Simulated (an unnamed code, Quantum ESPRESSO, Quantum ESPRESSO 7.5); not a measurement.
**STM maps of puckered SnSe, 1 layer**

Wanted: constant-height and constant-current maps of puckered SnSe, 1 layer.

Method: plane-wave DFT, PBE, GBRV ultrasoft pseudopotentials (geometry and cross-check by the unnamed code with PAW datasets; geometry under PBE), in Quantum ESPRESSO 7.5.

## Step 1: The starting structure

The cell holds 4 atoms: 2 Sn and 2 Se. Cell: a = 4.400 Å, b = 4.290 Å, c = 18.794 Å, α = 90.0°, β = 90.0°, γ = 90.0°. It derives from SnSe. Vacuum lies along c.

## Step 2: Relaxation with the unnamed code

A relaxation in the unnamed code fixes the structure of this slab for the runs on it.

The input, input.yaml:

```yaml
crystal:
  lattice:
    - [4.4, 0.0, 0.0]
    - [0.0, 4.29, 0.0]
    - [0.0, 0.0, 18.7936]
  atoms:
    - { symbol: Sn, position: [0.06, 0.0, 0.4256768262] }
    - { symbol: Se, position: [0.44, 0.5, 0.4309977865] }
    - { symbol: Se, position: [0.94, 0.0, 0.5690022135] }
    - { symbol: Sn, position: [0.56, 0.5, 0.5743231738] }
kpoints:
  mp_grid: { grid: [8, 8, 1] }
hamiltonian:
  xc: pbe
scf:
  occupations: { method: fermi_dirac, width: 0.05 }
  convergence: { dr2_threshold: 1.0e-08 }
relax:
  f_tol: 0.02
output:
  write_potential: true
  write_density: true
  volumetric_format: npy
```

The run is started by

```console
> dft run input.yaml --threads 4 --pin off --max-ram 8192MiB --backend cpu --events-out ev --progress --plain --runs-dir out
```

Numbers of over 12 decimals in the logs are rounded to 6 here.

Log:

```text
Engine: dft, aarch64-unknown-linux-gnu
Pseudopotentials: kind: paw
Pseudopotential: Sn, paw, valence charge 14, recommended cutoff 420 eV (normal), Sn.paw
Pseudopotential: Se, paw, valence charge 16, recommended cutoff 420 eV (normal), Se.paw
Functional definition: PBE
  parameter kappa = 0.804
  parameter beta = 0.066725
  exchange = pbe_x(kappa = kappa, mu = beta*pi^2/3)
  correlation = pbe_c(beta = beta)
Crystal: 4 atoms, lattice volume = 354.748 Å³
Basis set: ecut = 420 eV, 6927 PW (Γ), exchange–correlation on 60×60×256 points (8 copies of the dense FFT grid, shifted against one another)
Bands: 36, of which v1, the nominal top of the filled ones, is band 30 counted from 1 (29 counted from 0)
Symmetry: 4 space group operations
Space group: Pmn21 (ITA 31), of the structure as read, at distance tolerance 7.1e-5 Å
k-points: 25 of 64 (time reversal used)
Non-local potential: Sn, projectors of the file, l = 0: 2, l = 1: 2, l = 2: 2, l = 3: 2
Non-local potential: Se, projectors of the file, l = 0: 2, l = 1: 2, l = 2: 3, l = 3: 1
PAW form: soft (Blöchl's): semilocal exchange-correlation on the pseudo side does not see the compensation charge
PAW one-centre angular grid: Sn, 590 points (default); XC on 64 Gauss nodes
PAW one-centre angular grid: Se, 590 points (default); XC on 64 Gauss nodes
Initial density: superposition of atomic densities (neutral atoms: chi_scale 0, normalization atom), corrected by the library's trained network
Initial wavefunctions: pseudopotential atomic-orbital guess
Functional: x = pbe(κ = 0.804, μ = 0.219515), c = pbe(β = 0.066725)
SCF iter   1: F=—  HF=-22987.985650 eV  |F-HF|=—  |Δ(HF+E_count)|=         —  Δρ=1.01e-3  dr2=6.16e-3  ethr=1.77e-3  ⟨swp⟩=8.5  Hψ=4116  notcnv=0
preconditioner: auto → Resta (q_TF=auto, 2.029 Å⁻¹)  ε∞=2.1  [insulator: Δε(μ)=1.280 eV  Ē_g=8.507 eV  σ=0.050 eV  W_gap=1.00  n_scr=48 (ndim 8)  ℏωp=8.8 eV  f_vac=0.647  D(μ)=0.00/eV (n_scr^D=0)  ε∞_Penn≈2.1  vacuum switching on, ρ_ref=5.2e-3 e/Å³]
SCF iter   2: F=—  HF=-22987.985026 eV  |F-HF|=—  |Δ(HF+E_count)|=   6.24e-4  Δρ=5.19e-4  dr2=1.46e-3  ethr=1.03e-5  ⟨swp⟩=2.0  Hψ=1643  notcnv=0  defer=8
SCF iter   3: F=—  HF=-22987.985188 eV  |F-HF|=—  |Δ(HF+E_count)|=   1.62e-4  Δρ=2.24e-4  dr2=2.63e-4  ethr=2.43e-6  ⟨swp⟩=2.8  Hψ=1381  notcnv=0  defer=8
SCF iter   4: F=—  HF=-22987.985364 eV  |F-HF|=—  |Δ(HF+E_count)|=   1.76e-4  Δρ=6.58e-5  dr2=2.48e-5  ethr=4.39e-7  ⟨swp⟩=3.0  Hψ=1398  notcnv=0  defer=8
SCF iter   5: F=—  HF=-22987.985322 eV  |F-HF|=—  |Δ(HF+E_count)|=   4.15e-5  Δρ=2.77e-5  dr2=4.93e-6  ethr=4.13e-8  ⟨swp⟩=2.5  Hψ=1620  notcnv=0  defer=8
SCF iter   6: F=—  HF=-22987.985271 eV  |F-HF|=—  |Δ(HF+E_count)|=   5.15e-5  Δρ=6.66e-6  dr2=1.41e-7  ethr=8.22e-9  ⟨swp⟩=3.0  Hψ=1627  notcnv=0  defer=11
SCF iter   7: F=-22987.985271 eV  HF=-22987.985271 eV  |F-HF|=2.85e-9  |Δ(HF+E_count)|=   2.01e-7  Δρ=1.58e-6  dr2=9.30e-9  ethr=1.67e-11  ⟨swp⟩=7.8  Hψ=6158  notcnv=0
SCF 1 converged in 7 iterations: F = -22987.985271 eV  dr2 = 9.30e-9
  greatest PAW one-centre occupation: 1.000 electrons in one spin orbital (limit 2), on the Se atom at site 1 (counted from 0), in its partial waves of l = 2
relax step   1: F+E_penalty+E_count = -22987.98527090 eV  Δ(F+E_penalty+E_count) = +0.000e0 eV  max|allowed force component| = 7.469e-1 eV/Å  Δτ_max = 0.0000 Å  (7 SCF iters, accepted)
Initial density: handed on by an earlier stage of this run
Initial wavefunctions: those handed on with the density
iter 1 solved again at ethr=2.32e-4 eV; its pass at ethr=3.10e-3 eV (dr2=1.39e-1 eV) is discarded
SCF iter   1: F=—  HF=-22988.146003 eV  |F-HF|=—  |Δ(HF+E_count)|=         —  Δρ=4.72e-3  dr2=1.39e-1  ethr=2.32e-4  ⟨swp⟩=1.8  Hψ=3870  notcnv=0  defer=14
preconditioner: auto → Resta (q_TF=auto, 2.029 Å⁻¹)  ε∞=2.2  [insulator: Δε(μ)=1.233 eV  Ē_g=8.181 eV  σ=0.050 eV  W_gap=1.00  n_scr=48 (ndim 8)  ℏωp=8.8 eV  f_vac=0.641  D(μ)=0.00/eV (n_scr^D=0)  ε∞_Penn≈2.2  vacuum switching on, ρ_ref=4.9e-3 e/Å³]
SCF iter   2: F=—  HF=-22988.115535 eV  |F-HF|=—  |Δ(HF+E_count)|=   3.05e-2  Δρ=2.44e-3  dr2=1.97e-2  ethr=2.31e-4  ⟨swp⟩=3.1  Hψ=1302  notcnv=0  defer=14
SCF iter   3: F=—  HF=-22988.114268 eV  |F-HF|=—  |Δ(HF+E_count)|=   1.27e-3  Δρ=8.61e-4  dr2=3.31e-3  ethr=3.29e-5  ⟨swp⟩=3.0  Hψ=1655  notcnv=0  defer=14
SCF iter   4: F=—  HF=-22988.114295 eV  |F-HF|=—  |Δ(HF+E_count)|=   2.66e-5  Δρ=1.92e-4  dr2=1.54e-4  ethr=5.51e-6  ⟨swp⟩=3.0  Hψ=1638  notcnv=0  defer=14
SCF iter   5: F=—  HF=-22988.114341 eV  |F-HF|=—  |Δ(HF+E_count)|=   4.65e-5  Δρ=6.25e-5  dr2=1.14e-5  ethr=2.57e-7  ⟨swp⟩=3.0  Hψ=1628  notcnv=0  defer=14
SCF iter   6: F=—  HF=-22988.114315 eV  |F-HF|=—  |Δ(HF+E_count)|=   2.60e-5  Δρ=1.09e-5  dr2=5.07e-7  ethr=1.90e-8  ⟨swp⟩=2.0  Hψ=1118  notcnv=0  defer=14
SCF iter   7: F=—  HF=-22988.114263 eV  |F-HF|=—  |Δ(HF+E_count)|=   5.24e-5  Δρ=2.76e-6  dr2=2.92e-8  ethr=8.45e-10  ⟨swp⟩=2.0  Hψ=1391  notcnv=0  defer=20
SCF iter   8: F=-22988.114263 eV  HF=-22988.114263 eV  |F-HF|=8.88e-10  |Δ(HF+E_count)|=   4.91e-8  Δρ=8.38e-7  dr2=2.43e-9  ethr=1.67e-11  ⟨swp⟩=8.8  Hψ=5174  notcnv=0
SCF 2 converged in 8 iterations: F = -22988.114263 eV  dr2 = 2.43e-9
relax step   2: F+E_penalty+E_count = -22988.11426293 eV  Δ(F+E_penalty+E_count) = -1.290e-1 eV  max|allowed force component| = 4.299e-1 eV/Å  Δτ_max = 0.1801 Å  (8 SCF iters, accepted)
SCF iter   1: F=—  HF=-22988.158596 eV  |F-HF|=—  |Δ(HF+E_count)|=         —  Δρ=1.60e-3  dr2=1.42e-2  ethr=3.46e-4  ⟨swp⟩=5.2  Hψ=2548  notcnv=0  defer=20
preconditioner: auto → Resta (q_TF=auto, 2.029 Å⁻¹)  ε∞=2.1  [insulator: Δε(μ)=1.132 eV  Ē_g=8.266 eV  σ=0.050 eV  W_gap=1.00  n_scr=48 (ndim 8)  ℏωp=8.8 eV  f_vac=0.649  D(μ)=0.00/eV (n_scr^D=0)  ε∞_Penn≈2.1  vacuum switching on, ρ_ref=5.0e-3 e/Å³]
SCF iter   2: F=—  HF=-22988.155772 eV  |F-HF|=—  |Δ(HF+E_count)|=   2.82e-3  Δρ=9.23e-4  dr2=1.82e-3  ethr=2.36e-5  ⟨swp⟩=2.3  Hψ=1500  notcnv=0  defer=22
SCF iter   3: F=—  HF=-22988.155717 eV  |F-HF|=—  |Δ(HF+E_count)|=   5.46e-5  Δρ=3.99e-4  dr2=3.78e-4  ethr=3.03e-6  ⟨swp⟩=2.6  Hψ=1463  notcnv=0  defer=22
SCF iter   4: F=—  HF=-22988.155762 eV  |F-HF|=—  |Δ(HF+E_count)|=   4.48e-5  Δρ=5.15e-5  dr2=1.04e-5  ethr=6.30e-7  ⟨swp⟩=2.2  Hψ=1173  notcnv=0  defer=22
SCF iter   5: F=—  HF=-22988.155712 eV  |F-HF|=—  |Δ(HF+E_count)|=   5.06e-5  Δρ=1.96e-5  dr2=1.28e-6  ethr=1.73e-8  ⟨swp⟩=2.0  Hψ=1628  notcnv=0  defer=22
SCF iter   6: F=—  HF=-22988.155662 eV  |F-HF|=—  |Δ(HF+E_count)|=   4.99e-5  Δρ=5.83e-6  dr2=2.63e-7  ethr=2.13e-9  ⟨swp⟩=2.4  Hψ=1400  notcnv=0  defer=22
SCF iter   7: F=-22988.155662 eV  HF=-22988.155662 eV  |F-HF|=1.33e-8  |Δ(HF+E_count)|=   3.10e-8  Δρ=1.41e-6  dr2=7.37e-9  ethr=1.67e-11  ⟨swp⟩=7.6  Hψ=5973  notcnv=0
SCF 3 converged in 7 iterations: F = -22988.155662 eV  dr2 = 7.37e-9
  greatest PAW one-centre occupation: 1.000 electrons in one spin orbital (limit 2), on the Se atom at site 2 (counted from 0), in its partial waves of l = 2
relax step   3: F+E_penalty+E_count = -22988.15566175 eV  Δ(F+E_penalty+E_count) = -4.140e-2 eV  max|allowed force component| = 5.024e-2 eV/Å  Δτ_max = 0.0904 Å  (7 SCF iters, accepted)
SCF iter   1: F=—  HF=-22988.158503 eV  |F-HF|=—  |Δ(HF+E_count)|=         —  Δρ=7.23e-4  dr2=2.23e-3  ethr=4.10e-5  ⟨swp⟩=3.6  Hψ=1964  notcnv=0  defer=22
preconditioner: auto → Resta (q_TF=auto, 2.029 Å⁻¹)  ε∞=2.1  [insulator: Δε(μ)=1.129 eV  Ē_g=8.288 eV  σ=0.050 eV  W_gap=1.00  n_scr=48 (ndim 8)  ℏωp=8.8 eV  f_vac=0.648  D(μ)=0.00/eV (n_scr^D=0)  ε∞_Penn≈2.1  vacuum switching on, ρ_ref=5.0e-3 e/Å³]
SCF iter   2: F=—  HF=-22988.158107 eV  |F-HF|=—  |Δ(HF+E_count)|=   3.96e-4  Δρ=3.98e-4  dr2=4.02e-4  ethr=3.71e-6  ⟨swp⟩=2.0  Hψ=1250  notcnv=0  defer=22
SCF iter   3: F=—  HF=-22988.158080 eV  |F-HF|=—  |Δ(HF+E_count)|=   2.74e-5  Δρ=1.08e-4  dr2=6.03e-5  ethr=6.69e-7  ⟨swp⟩=2.5  Hψ=1329  notcnv=0  defer=22
SCF iter   4: F=—  HF=-22988.158022 eV  |F-HF|=—  |Δ(HF+E_count)|=   5.75e-5  Δρ=1.77e-5  dr2=8.08e-7  ethr=1.01e-7  ⟨swp⟩=2.6  Hψ=1334  notcnv=0  defer=22
SCF iter   5: F=—  HF=-22988.157971 eV  |F-HF|=—  |Δ(HF+E_count)|=   5.10e-5  Δρ=5.84e-6  dr2=9.01e-8  ethr=1.35e-9  ⟨swp⟩=2.8  Hψ=1656  notcnv=0  defer=22
SCF iter   6: F=—  HF=-22988.157971 eV  |F-HF|=—  |Δ(HF+E_count)|=   6.88e-8  Δρ=1.62e-6  dr2=1.38e-8  ethr=1.50e-10  ⟨swp⟩=2.0  Hψ=1628  notcnv=0  defer=22
SCF iter   7: F=-22988.157971 eV  HF=-22988.157971 eV  |F-HF|=1.63e-9  |Δ(HF+E_count)|=   4.42e-9  Δρ=4.71e-7  dr2=7.18e-10  ethr=1.67e-11  ⟨swp⟩=8.0  Hψ=4992  notcnv=0
SCF 4 converged in 7 iterations: F = -22988.157971 eV  dr2 = 7.18e-10
relax step   4: F+E_penalty+E_count = -22988.15797117 eV  Δ(F+E_penalty+E_count) = -2.309e-3 eV  max|allowed force component| = 1.598e-2 eV/Å  Δτ_max = 0.0285 Å  (7 SCF iters, accepted)
NSCF: frozen V_eff on 25 k-points
the band table was solved once a step of the walk had ended and its energy, with any forces and stress, was formed, with the checks that follow a solve (4356 applications of the Hamiltonian). They found nothing against the state; the energy, forces and stress were not computed again (output.eigenvalues in the input reference)
SCF converged after 7 iterations
Free energy (F): -22988.157971 eV
Harris-Foulkes:  -22988.157971 eV  (|F-HF|=1.63e-9)
Internal energy: -22988.157970 eV  (E = F + TS)
E sigma→0 (E₀):  -22988.157971 eV
Entropy (-TS):   -0.000001 eV (-0.000 meV/atom)
Fermi energy:    0.145057 eV
--- Per-component energies (eV) ---
  E_band       = -1494.006894
  E_kinetic    = 605.866157
  E_local      = -36019.707172  (includes V_loc(G=0)·N_el)
  E_nonlocal   = -1257.181856
  E_hartree    = 17913.620951
  E_xc         = -973.983811
  E_vxc        = -388.025330  (∫ρ·V_xc dr)
  E_paw        = -12088.771610  (= ΣΔE_a)
  E_vpaw       = -262.199463  (= ΣTr[D̂ρ^β])
  E_aug_tail   = -0.001197  (compensation charges beyond the density's cutoff)
  E_ewald      = 8832.000568
  E_smearing   = -0.000001  (= −TS)
  E_closure    = -0.000000  (closes the sum)
  Σ components = -22988.157971   (vs F -22988.157971, Δ=0.00e0)
--- Forces (eV/Å), atoms counted from 1 ---
  atom   1  Sn     0.00516667     0.00000000    -0.00641853
  atom   2  Se    -0.00516575     0.00000000    -0.01598307
  atom   3  Se    -0.00516575     0.00000000     0.01598307
  atom   4  Sn     0.00516667     0.00000000     0.00641853
  max |Σ_I F_I| component: 1.85e-6 eV/Å
--- Band table (eV; the first three rows and the last of 25) ---
  k-point 0: bands = [... 26 lower, -3.3835, -2.1945, -2.1904, -0.9546, 1.1571, 2.9378, 3.4032, 3.5539, ... 2 higher]
  k-point 1: bands = [... 26 lower, -3.1823, -2.1706, -1.8437, -1.0085, 1.2080, 2.9346, 3.1600, 3.1834, ... 2 higher]
  k-point 2: bands = [... 26 lower, -2.7805, -2.0088, -1.2025, -1.1880, 1.4137, 1.7258, 2.3095, 2.9197, ... 2 higher]
  k-point 24: bands = [... 26 lower, -3.6568, -3.6568, -2.1039, -2.1039, 2.9063, 2.9063, 4.4264, 4.4264, ... 2 higher]
--- Relaxed structure (4 steps of the walk, 4 accepted, 0 SCFs on fresh bases) ---
  F+E_penalty+E_count = -22988.15797117 eV   max|allowed force component| = 1.598e-2 eV/Å
  atoms:
    - { symbol: Sn, position: [0.026648, 0.0, 0.426537] }
    - { symbol: Se, position: [0.473352, 0.5, 0.429232] }
    - { symbol: Se, position: [0.973352, 0.0, 0.570768] }
    - { symbol: Sn, position: [0.526648, 0.5, 0.573463] }
```

Wall time 20 s (4 threads of Arm Neoverse V2, shared host); peak memory 0.74 GiB.

Step by step:

```
step  energy less that of the first step (eV)  largest force component (eV/Å)
   1                                   0.0000                          0.7469
   2                                  -0.1290                          0.4299
   3                                  -0.1704                          0.0502
   4                                  -0.1727                          0.0160
```

The atoms that moved most (Å):

```
atom      dx     dy      dz  length
 Se2   0.147  0.000  -0.033   0.150
 Se3   0.147  0.000   0.033   0.150
 Sn4  -0.147  0.000  -0.016   0.148
 Sn1  -0.147  0.000   0.016   0.148
```

Final coordinates:

```xyz
4
Lattice="4.4000 0.0000 0.0000 0.0000 4.2900 0.0000 0.0000 0.0000 18.7936" Properties=species:S:1:pos:R:3
Sn    0.1173    0.0000    8.0162
Se    2.0827    2.1450    8.0668
Se    4.2827    0.0000   10.7268
Sn    2.3173    2.1450   10.7774
```

The relaxation lowers the energy by 43 meV an atom.

This step gave:

| Quantity | Value |
| --- | --- |
| free energy | -22988.1580 eV |
| Fermi energy | 0.1451 eV |
| gap by band count | 1.130 eV |
| symmetry operations | 4 |

(Part 1 of 4 ends here.)

[Logs are printed without paths, hosts, clocks, repeated set-up lines and the standing remarks that a program may print on its own settings, such as how far it seeks lower states.]

[Hosts, paths, dates, database ids (printed as entryN), source tags and the programs' standing remarks are cut or masked in the printed files.]

[Maps of the electrostatic potential energy from the unnamed code leave out the sawtooth potential of an applied field or a dipole correction, so their vacuum need not be flat; planar profiles and work functions include it.]
